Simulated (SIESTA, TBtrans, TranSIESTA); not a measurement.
# 9 atomic layers of Ge(001), Ge-terminated, between Au(100) leads (relaxed at zero bias, lead layers held): electron transport, part 2 of 3

Aim: the current through 9 atomic layers of Ge(001), Ge-terminated, between Au(100) leads (relaxed at zero bias, lead layers held) as the bias grows, with the potential solved under bias. The current runs along the third cell vector; the first and last atoms are layers of the leads.

SIESTA 5.4.2, TranSIESTA 5.4.2 and TBtrans 5.4.2; PBEsol, numerical atomic orbitals (SZP), PseudoDojo norm-conserving files converted to PSML; Green functions with half-infinite leads (the session's first sound run).

So far, transmission at the Fermi level: step 5 (transmission at zero bias) 0.295. Also open channels of the lead: step 5 1.87.

### 7. Transmission and current under bias, case first run, bias 0.2 V

This step: PBEsol, numerical atomic orbitals (SZP), PseudoDojo norm-conserving files converted to PSML; open system by non-equilibrium Green functions (TBtrans 5.4.2).

The transmission is formed anew from the Hamiltonian under bias, and the current is its integral weighted by the difference of the leads' Fermi functions.

The input, TBT.fdf:

```
TS.Voltage 0.2 eV
%block TBT.k
  12 0 0 0.0
  0 12 0 0.0
  0 0 1 0.0
%endblock TBT.k
%block TBT.Contour.line
  from -1.02 eV to 1.02 eV
  delta 0.04 eV
  method mid-rule
%endblock TBT.Contour.line
TBT.T.Bulk true
TBT.DOS.Gf true
TBT.T.Eig 0
TBT.Elecs.Eta 0.0001 eV
%include DEV.fdf
```

Run with:

```
> OMP_NUM_THREADS=1 mpirun -n 4 tbtrans TBT.fdf > main.tbt0.2.out
```

Elapsed: 1.8 min, on 4 MPI ranks of Arm Neoverse V2, shared host; peak memory 0.2 GiB.

Numbers from this step:

```
transmission at the Fermi level : 0.2769
current                         : 4.32e-6 A, both spins
```

One spin; bias 0.2 V. The transmission by energy, zero at the mean Fermi level:

```csv
energy (eV),transmission
-1.000,0.289
-0.920,0.314
-0.800,0.274
-0.720,0.243
-0.600,0.238
-0.520,0.234
-0.440,0.218
-0.320,0.229
-0.240,0.255
-0.160,0.268
-0.040,0.284
0.000,0.277
0.040,0.270
0.160,0.297
0.240,0.301
0.320,0.304
0.440,0.322
0.520,0.346
0.600,0.365
0.720,0.382
0.800,0.386
0.920,0.435
1.000,0.444
```

The current is 4.32 μA for both spins, so I/V is 0.279 G0. TBtrans prints one spin, half of that. By hand: Landauer's sum over the window from -0.1 to 0.1 eV: T at five even points is 0.279, 0.284, 0.277, 0.273, 0.283, Simpson's rule gives a mean of 0.278, and I ≈ 77.48 µS × 0.278 × 0.2 V = 4.32 μA, with sharp Fermi edges.

### 8. The open system under bias, case first run, bias 0.4 V

This step: PBEsol, numerical atomic orbitals (SZP), PseudoDojo norm-conserving files converted to PSML; open system by non-equilibrium Green functions (TranSIESTA 5.4.2).

The bias moves on to 0.4 V from the last converged density.

The input, DEV.fdf:

```
SystemLabel DEV
NumberOfAtoms 35
NumberOfSpecies 2
%block ChemicalSpeciesLabel
  1 79 Au
  2 32 Ge
%endblock ChemicalSpeciesLabel
LatticeConstant 1.0 Ang
%block LatticeVectors
  4.170000 0.000000 0.000000
  0.000000 4.170000 0.000000
  0.000000 0.000000 39.531663
%endblock LatticeVectors
AtomicCoordinatesFormat Ang
%block AtomicCoordinatesAndAtomicSpecies
  0.000000 0.000000 1.042500 1
  2.085000 2.085000 1.042500 1
  2.085000 0.000000 3.127500 1
  0.000000 2.085000 3.127500 1
  0.000000 0.000000 5.212500 1
  2.085000 2.085000 5.212500 1
  2.085000 0.000000 7.297500 1
  0.000000 2.085000 7.297500 1
  0.000000 0.000000 9.262297 1
  2.085000 2.085000 9.244431 1
  2.085000 -0.000000 11.157032 1
  0.000000 2.085000 11.338548 1
  0.000000 -0.000000 12.893745 2
  2.085000 0.000000 14.403419 2
  2.085000 2.085000 15.844458 2
  -0.000000 2.085000 17.286519 2
  -0.000000 -0.000000 18.722701 2
  2.085000 0.000000 20.161031 2
  2.085000 2.085000 21.610614 2
  -0.000000 2.085000 23.065363 2
  0.000000 0.000000 24.599995 2
  2.085000 0.000000 26.165614 1
  -0.000000 2.085000 26.375645 1
  0.000000 0.000000 28.280258 1
  2.085000 2.085000 28.302265 1
  2.085000 0.000000 30.263246 1
  -0.000000 2.085000 30.262613 1
  0.000000 0.000000 32.234163 1
  2.085000 2.085000 32.234163 1
  2.085000 0.000000 34.319163 1
  0.000000 2.085000 34.319163 1
  0.000000 0.000000 36.404163 1
  2.085000 2.085000 36.404163 1
  2.085000 0.000000 38.489163 1
  0.000000 2.085000 38.489163 1
%endblock AtomicCoordinatesAndAtomicSpecies
XC.Functional GGA
XC.Authors PBEsol
PAO.BasisSize SZP
PAO.EnergyShift 0.01 Ry
PAO.SplitNorm 0.15
Mesh.Cutoff 300 Ry
ElectronicTemperature 300 K
Spin non-polarized
MaxSCFIterations 120
SCF.MustConverge true
SCF.DM.Tolerance 0.002
SCF.H.Tolerance 0.03 eV
TS.SCF.DM.Tolerance 0.0001
TS.SCF.H.Tolerance 3.675e-04 Ry
SCF.Mixer.Method Pulay
SCF.Mixer.Weight 0.05
SCF.Mixer.History 4
WriteMullikenPop 1
%block kgrid.MonkhorstPack
  6 0 0 0.0
  0 6 0 0.0
  0 0 2 0.0
%endblock kgrid.MonkhorstPack
%block TS.Elecs
  Left
  Right
%endblock TS.Elecs
%block TS.Elec.Left
  HS ELEC.TSHS
  DM-init bulk
  chemical-potential Left
  semi-inf-direction -A3
  electrode-position 1
  bulk true
  Eta 0.0001 eV
  Out-of-core true
  tbt.Out-of-core false
%endblock TS.Elec.Left
%block TS.Elec.Right
  HS ELEC.TSHS
  DM-init bulk
  chemical-potential Right
  semi-inf-direction +A3
  electrode-position end -1
  bulk true
  Eta 0.0001 eV
  Out-of-core true
  tbt.Out-of-core false
%endblock TS.Elec.Right
%block TS.ChemPots
  Left
  Right
%endblock TS.ChemPots
%block TS.ChemPot.Left
  mu V/2
  contour.eq
    begin
      C-Left
      T-Left
    end
%endblock TS.ChemPot.Left
%block TS.Contour.C-Left
  part circle
  from -130.0 eV + V/2 to -10 kT + V/2
  points 40
  method g-legendre
%endblock TS.Contour.C-Left
%block TS.Contour.T-Left
  part tail
  from prev to inf
  points 10
  method g-fermi
%endblock TS.Contour.T-Left
%block TS.ChemPot.Right
  mu -V/2
  contour.eq
    begin
      C-Right
      T-Right
    end
%endblock TS.ChemPot.Right
%block TS.Contour.C-Right
  part circle
  from -130.0 eV - V/2 to -10 kT - V/2
  points 40
  method g-legendre
%endblock TS.Contour.C-Right
%block TS.Contour.T-Right
  part tail
  from prev to inf
  points 10
  method g-fermi
%endblock TS.Contour.T-Right
TS.Elecs.Neglect.Principal true
TS.Contours.Eq.Pole 2.5 eV
%block TS.Contours.nEq
  neq
%endblock TS.Contours.nEq
%block TS.Contour.nEq.neq
  part line
  from -|V|/2 - 5 kT to |V|/2 + 5 kT
  delta 0.02 eV
  method mid-rule
%endblock TS.Contour.nEq.neq
Diag.ParallelOverK true
SaveElectrostaticPotential true
DM.UseSaveDM true
SolutionMethod transiesta
TS.Voltage 0.4 eV
TS.SCF.dQ.Converge false
TS.Contours.nEq.Eta 0.005 eV
```

Run with:

```
> OMP_NUM_THREADS=1 mpirun -n 4 siesta DEV.fdf > main.scf0.4.out
```

The job ended after 2.7 min (4 MPI ranks; peak memory 1.1 GiB).

Electrostatic, planar mean. Table of potential energy less that at 0 V, bias 0.4 V by z:

z (Å), potential energy less that at 0 V, bias 0.4 V (eV) and a bar from the least value:
```
        0      0.200 ##############################
        2      0.199 ##############################
        4      0.199 ##############################
        6      0.199 ##############################
        8      0.194 ##############################
       10      0.180 ############################
       12      0.174 ############################
       14      0.128 #########################
       16      0.085 #####################
       18      0.033 #################
       20     -0.023 #############
       22     -0.080 #########
       24     -0.115 ######
       26     -0.150 ####
       28     -0.167 ###
       30     -0.175 ##
       32     -0.195 
       34     -0.198 
       36     -0.199 
       38     -0.200
```

The open region is not held to a fixed charge; it ends 0.090 electron over neutrality, which can shift levels. Between means over 1.5 Å inside either lead (below z = 11.3 and above 28.3 Å) the potential energy changes by 87.1 % of the bias.

### 9. Transmission and current under bias, case first run, bias 0.4 V

This step: PBEsol, numerical atomic orbitals (SZP), PseudoDojo norm-conserving files converted to PSML; open system by non-equilibrium Green functions (TBtrans 5.4.2).

TBT.fdf, as its differences from that of step 7:

```diff
@@ -1,2 +1,2 @@
-TS.Voltage 0.2 eV
+TS.Voltage 0.4 eV
 %block TBT.k
```

Run with:

```
> OMP_NUM_THREADS=1 mpirun -n 4 tbtrans TBT.fdf > main.tbt0.4.out
```

Wall time 1.9 min (4 MPI ranks); peak memory 0.22 GiB.

One spin; bias 0.4 V. The transmission by energy, zero at the mean Fermi level:

```csv
energy (eV),transmission
-1.000,0.290
-0.920,0.297
-0.800,0.262
-0.720,0.250
-0.600,0.251
-0.520,0.239
-0.440,0.217
-0.320,0.228
-0.240,0.256
-0.160,0.276
-0.040,0.270
0.000,0.268
0.040,0.271
0.160,0.304
0.240,0.300
0.320,0.309
0.440,0.320
0.520,0.336
0.600,0.344
0.720,0.379
0.800,0.421
0.840,0.428
0.920,0.395
1.000,0.427
```

The current is 8.66 μA for both spins, so I/V is 0.279 G0. TBtrans prints one spin, half of that.

### 10. Self-consistent junction under bias, case first run, bias 0.6 V

This step: PBEsol, numerical atomic orbitals (SZP), PseudoDojo norm-conserving files converted to PSML; open system by non-equilibrium Green functions (TranSIESTA 5.4.2).

The bias moves on to 0.6 V from the last converged density.

DEV.fdf, as its differences from that of step 8:

```diff
@@ -159,3 +159,3 @@
 SolutionMethod transiesta
-TS.Voltage 0.4 eV
+TS.Voltage 0.6 eV
 TS.SCF.dQ.Converge false
```

Run with:

```
> OMP_NUM_THREADS=1 mpirun -n 4 siesta DEV.fdf > main.scf0.6.out
```

Elapsed: 3.2 min, on 4 MPI ranks; peak memory 1.1 GiB.

Electrostatic, planar mean. Table of potential energy less that at 0 V, bias 0.6 V by z:

```csv
z (Å),"potential energy less that at 0 V, bias 0.6 V (eV)"
0,0.300
1,0.299
2,0.298
3,0.298
4,0.297
5,0.296
6,0.296
7,0.295
8,0.286
9,0.271
10,0.264
11,0.262
12,0.250
13,0.220
14,0.185
15,0.156
16,0.117
17,0.0836
18,0.0419
19,-0.00542
20,-0.0416
21,-0.0835
22,-0.124
23,-0.149
24,-0.173
25,-0.209
26,-0.228
27,-0.241
28,-0.253
29,-0.254
30,-0.265
31,-0.277
32,-0.293
33,-0.296
34,-0.297
35,-0.298
36,-0.299
37,-0.299
38,-0.300
39,-0.301
```

The open region is not held to a fixed charge; it ends 0.090 electron over neutrality, which can shift levels. Between means over 1.5 Å inside either lead (below z = 11.3 and above 28.3 Å) the potential energy changes by 86.4 % of the bias.

### 11. Transmission and current under bias, case first run, bias 0.6 V

This step: PBEsol, numerical atomic orbitals (SZP), PseudoDojo norm-conserving files converted to PSML; open system by non-equilibrium Green functions (TBtrans 5.4.2).

TBT.fdf, as its differences from that of step 9:

```diff
@@ -1,2 +1,2 @@
-TS.Voltage 0.4 eV
+TS.Voltage 0.6 eV
 %block TBT.k
```

Run with:

```
> OMP_NUM_THREADS=1 mpirun -n 4 tbtrans TBT.fdf > main.tbt0.6.out
```

It took 1.9 min on 4 MPI ranks; peak memory 0.2 GiB.

One spin; bias 0.6 V. The transmission by energy, zero at the mean Fermi level:

energy (eV), transmission and a bar from the least value:
```
   -1.000      0.270 #######
   -0.960      0.282 ########
   -0.920      0.267 ######
   -0.880      0.254 ####
   -0.800      0.271 #######
   -0.760      0.275 #######
   -0.720      0.264 ######
   -0.640      0.252 ####
   -0.600      0.252 ####
   -0.520      0.239 ##
   -0.440      0.225 
   -0.360      0.225 
   -0.320      0.230 #
   -0.240      0.256 ####
   -0.160      0.277 ########
   -0.120      0.274 #######
   -0.040      0.272 #######
    0.000      0.276 #######
    0.040      0.284 #########
    0.120      0.290 #########
    0.160      0.294 ##########
    0.240      0.313 #############
    0.320      0.314 #############
    0.360      0.315 #############
    0.440      0.326 ###############
    0.520      0.326 ###############
    0.600      0.345 #################
    0.640      0.352 ##################
    0.720      0.376 ######################
    0.800      0.411 ###########################
    0.880      0.408 ###########################
    0.920      0.407 ##########################
    1.000      0.431 ##############################
```

The current is 13.1 μA for both spins, so I/V is 0.281 G0. TBtrans prints one spin, half of that. By hand: Landauer's sum over the window from -0.3 to 0.3 eV: T at five even points is 0.236, 0.276, 0.276, 0.293, 0.316, Simpson's rule gives a mean of 0.282, and I ≈ 77.48 µS × 0.282 × 0.6 V = 13.1 μA, with sharp Fermi edges.

### 12. Transmission and current under bias, case first run, bias 0.8 V

The self-consistent run for this step, of the same form as before, is left out; it ended after 13 cycles with 0.089 electron out of balance.

TBT.fdf, as its differences from that of step 11:

```diff
@@ -1,2 +1,2 @@
-TS.Voltage 0.6 eV
+TS.Voltage 0.8 eV
 %block TBT.k
```

Run with:

```
> OMP_NUM_THREADS=1 mpirun -n 4 tbtrans TBT.fdf > main.tbt0.8.out
```

The job ended after 1.9 min (4 MPI ranks; peak memory 0.2 GiB).

One spin; bias 0.8 V. The transmission by energy, zero at the mean Fermi level:

```csv
energy (eV),transmission
-1.000,0.257
-0.920,0.234
-0.880,0.256
-0.800,0.278
-0.720,0.251
-0.640,0.252
-0.600,0.247
-0.520,0.234
-0.440,0.229
-0.360,0.233
-0.320,0.242
-0.240,0.264
-0.160,0.266
-0.120,0.267
-0.040,0.289
0.000,0.296
0.040,0.297
0.120,0.292
0.160,0.294
0.240,0.307
0.320,0.318
0.360,0.322
0.440,0.323
0.520,0.343
0.600,0.352
0.640,0.359
0.720,0.382
0.800,0.372
0.880,0.423
0.920,0.440
1.000,0.404
```

The current is 17.6 μA for both spins, so I/V is 0.284 G0. TBtrans prints one spin, half of that.

### 13. Current against voltage, case first run

This step: PBEsol, numerical atomic orbitals (SZP), PseudoDojo norm-conserving files converted to PSML; open system by non-equilibrium Green functions (SIESTA post-processed).

The currents of all voltages are gathered, beside the estimate that a fixed zero-bias T(E) would give.

Current through one cell, both spins against bias:

```csv
bias (V),self-consistent (μA),from the zero-bias transmission (μA)
0.000,0,0
0.200,4.32,4.41
0.400,8.66,8.78
0.600,13.1,13.1
0.800,17.6,17.3
```

### 14. The open system under bias, case bias reversed, bias -0.2 V

This step: PBEsol, numerical atomic orbitals (SZP), PseudoDojo norm-conserving files converted to PSML; open system by non-equilibrium Green functions (TranSIESTA 5.4.2).

The bias is reversed, starting again from a zero-bias density: -0.2 V.

DEV.fdf, as its differences from that of step 10:

```diff
@@ -159,3 +159,3 @@
 SolutionMethod transiesta
-TS.Voltage 0.6 eV
+TS.Voltage -0.2 eV
 TS.SCF.dQ.Converge false
```

Run with:

```
> OMP_NUM_THREADS=1 mpirun -n 4 siesta DEV.fdf > reverse.scf-0.2.out
```

Wall time 2.5 min (4 MPI ranks); peak memory 1.1 GiB.

Electrostatic, planar mean. The potential energy less that at 0 V, bias -0.2 V by z:

```csv
z (Å),"potential energy less that at 0 V, bias -0.2 V (eV)"
0,-0.100
2,-0.0997
4,-0.0995
6,-0.0995
8,-0.0942
10,-0.0775
12,-0.0660
14,-0.0490
16,-0.0293
18,-0.00207
20,0.0250
22,0.0498
24,0.0684
26,0.0885
28,0.0897
30,0.0895
32,0.0977
34,0.0991
36,0.0996
38,0.100
```

The open region is not held to a fixed charge; it ends 0.089 electron over neutrality, which can shift levels. Between means over 1.5 Å inside either lead (below z = 11.3 and above 28.3 Å) the potential energy changes by 80.8 % of the bias.

### 15. Transmission and current under bias, case bias reversed, bias -0.2 V

This step: PBEsol, numerical atomic orbitals (SZP), PseudoDojo norm-conserving files converted to PSML; open system by non-equilibrium Green functions (TBtrans 5.4.2).

TBT.fdf, as its differences from that of step 12:

```diff
@@ -1,2 +1,2 @@
-TS.Voltage 0.8 eV
+TS.Voltage -0.2 eV
 %block TBT.k
```

Run with:

```
> OMP_NUM_THREADS=1 mpirun -n 4 tbtrans TBT.fdf > reverse.tbt-0.2.out
```

It took 1.9 min on 4 MPI ranks; peak memory 0.21 GiB.

One spin; bias -0.2 V. The transmission by energy, zero at the mean Fermi level:

energy (eV), transmission and a bar from the least value:
```
   -1.000      0.281 ########
   -0.960      0.291 #########
   -0.920      0.311 ############
   -0.880      0.291 #########
   -0.840      0.289 #########
   -0.800      0.273 #######
   -0.720      0.244 ####
   -0.680      0.245 ####
   -0.640      0.242 ###
   -0.560      0.232 ##
   -0.520      0.229 ##
   -0.440      0.218 #
   -0.400      0.214 
   -0.360      0.217 
   -0.280      0.242 ###
   -0.240      0.252 #####
   -0.200      0.260 ######
   -0.120      0.278 ########
   -0.080      0.287 #########
   -0.040      0.291 #########
    0.000      0.284 #########
    0.040      0.274 #######
    0.080      0.281 ########
    0.120      0.286 #########
    0.200      0.313 ############
    0.240      0.307 ###########
    0.280      0.304 ###########
    0.360      0.311 ############
    0.400      0.316 #############
    0.440      0.318 #############
    0.520      0.343 ################
    0.560      0.357 ##################
    0.640      0.358 ##################
    0.680      0.362 ##################
    0.720      0.375 ####################
    0.800      0.383 #####################
    0.840      0.398 #######################
    0.880      0.415 #########################
    0.960      0.423 ##########################
    1.000      0.459 ##############################
```

The current is -4.39 μA for both spins, so I/V is 0.283 G0. TBtrans prints one spin, half of that. By hand: Landauer's sum over the window from -0.1 to 0.1 eV: T at five even points is 0.282, 0.290, 0.284, 0.276, 0.284, Simpson's rule gives a mean of 0.283, and I ≈ 77.48 µS × 0.283 × -0.2 V = -4.39 μA, with sharp Fermi edges.

### 16. Transmission and current under bias, case bias reversed, bias -0.4 V

The self-consistent run for this step, of the same form as before, is left out; it ended after 10 cycles with 0.090 electron out of balance.

TBT.fdf, as its differences from that of step 15:

```diff
@@ -1,2 +1,2 @@
-TS.Voltage -0.2 eV
+TS.Voltage -0.4 eV
 %block TBT.k
```

Run with:

```
> OMP_NUM_THREADS=1 mpirun -n 4 tbtrans TBT.fdf > reverse.tbt-0.4.out
```

Run time: 1.9 min. Hardware: 4 MPI ranks; peak memory 0.21 GiB.

One spin; bias -0.4 V. Table of transmission by energy, zero at the mean Fermi level:

energy (eV), transmission and a bar from the least value:
```
   -1.000      0.267 #######
   -0.960      0.282 #########
   -0.920      0.282 #########
   -0.800      0.263 #######
   -0.720      0.266 #######
   -0.600      0.244 ####
   -0.520      0.232 ###
   -0.440      0.213 
   -0.320      0.223 #
   -0.240      0.251 #####
   -0.160      0.276 #########
   -0.040      0.278 #########
    0.000      0.275 ########
    0.040      0.277 #########
    0.160      0.309 #############
    0.240      0.306 #############
    0.320      0.309 #############
    0.440      0.317 ##############
    0.520      0.332 ################
    0.600      0.337 #################
    0.720      0.370 #####################
    0.800      0.410 ###########################
    0.840      0.427 #############################
    0.920      0.397 #########################
    1.000      0.433 ##############################
```

The current is -8.80 μA for both spins, so I/V is 0.284 G0. TBtrans prints one spin, half of that.

### 17. Self-consistent junction under bias, case bias reversed, bias -0.6 V

This step: PBEsol, numerical atomic orbitals (SZP), PseudoDojo norm-conserving files converted to PSML; open system by non-equilibrium Green functions (TranSIESTA 5.4.2).

The bias moves on to -0.6 V from the last converged density.

DEV.fdf, as its differences from that of step 14:

```diff
@@ -159,3 +159,3 @@
 SolutionMethod transiesta
-TS.Voltage -0.2 eV
+TS.Voltage -0.6 eV
 TS.SCF.dQ.Converge false
```

Run with:

```
> OMP_NUM_THREADS=1 mpirun -n 4 siesta DEV.fdf > reverse.scf-0.6.out
```

Elapsed: 3.4 min, on 4 MPI ranks; peak memory 1.1 GiB.

Electrostatic, planar mean. Potential energy less that at 0 V, bias -0.6 V against z:

```csv
z (Å),"potential energy less that at 0 V, bias -0.6 V (eV)"
0,-0.300
2,-0.298
4,-0.297
6,-0.295
8,-0.281
10,-0.244
12,-0.213
14,-0.152
16,-0.0981
18,-0.0206
20,0.0647
22,0.138
24,0.200
26,0.255
28,0.258
30,0.264
32,0.290
34,0.295
36,0.297
38,0.300
```

The open region is not held to a fixed charge; it ends 0.089 electron over neutrality, which can shift levels. Between means over 1.5 Å inside either lead (below z = 11.3 and above 28.3 Å) the potential energy changes by 81.9 % of the bias.

### 18. Transmission and current under bias, case bias reversed, bias -0.6 V

This step: PBEsol, numerical atomic orbitals (SZP), PseudoDojo norm-conserving files converted to PSML; open system by non-equilibrium Green functions (TBtrans 5.4.2).

TBT.fdf, as its differences from that of step 16:

```diff
@@ -1,2 +1,2 @@
-TS.Voltage -0.4 eV
+TS.Voltage -0.6 eV
 %block TBT.k
```

Run with:

```
> OMP_NUM_THREADS=1 mpirun -n 4 tbtrans TBT.fdf > reverse.tbt-0.6.out
```

Elapsed: 2 min, on 4 MPI ranks; peak memory 0.21 GiB.

One spin; bias -0.6 V. Transmission against energy, zero at the mean Fermi level:

```csv
energy (eV),transmission
-1.000,0.258
-0.920,0.266
-0.800,0.270
-0.720,0.266
-0.600,0.246
-0.520,0.232
-0.440,0.216
-0.320,0.225
-0.240,0.249
-0.160,0.277
-0.040,0.277
0.000,0.283
0.040,0.292
0.160,0.302
0.240,0.316
0.320,0.316
0.440,0.323
0.520,0.317
0.600,0.333
0.720,0.365
0.800,0.404
0.920,0.412
1.000,0.424
```

The current is -13.2 μA for both spins, so I/V is 0.285 G0. TBtrans prints one spin, half of that. By hand: Landauer's sum over the window from -0.3 to 0.3 eV: T at five even points is 0.230, 0.277, 0.283, 0.301, 0.317, Simpson's rule gives a mean of 0.285, and I ≈ 77.48 µS × 0.285 × -0.6 V = -13.3 μA, with sharp Fermi edges.

(Continued in part 3 of 3.)

[Logs are printed without paths, hosts, clocks, repeated set-up lines and the standing remarks that a program may print on its own settings, such as how far it seeks lower states.]

[Hosts, paths, dates, database ids (printed as entryN), source tags and the programs' standing remarks are cut or masked in the printed files.]
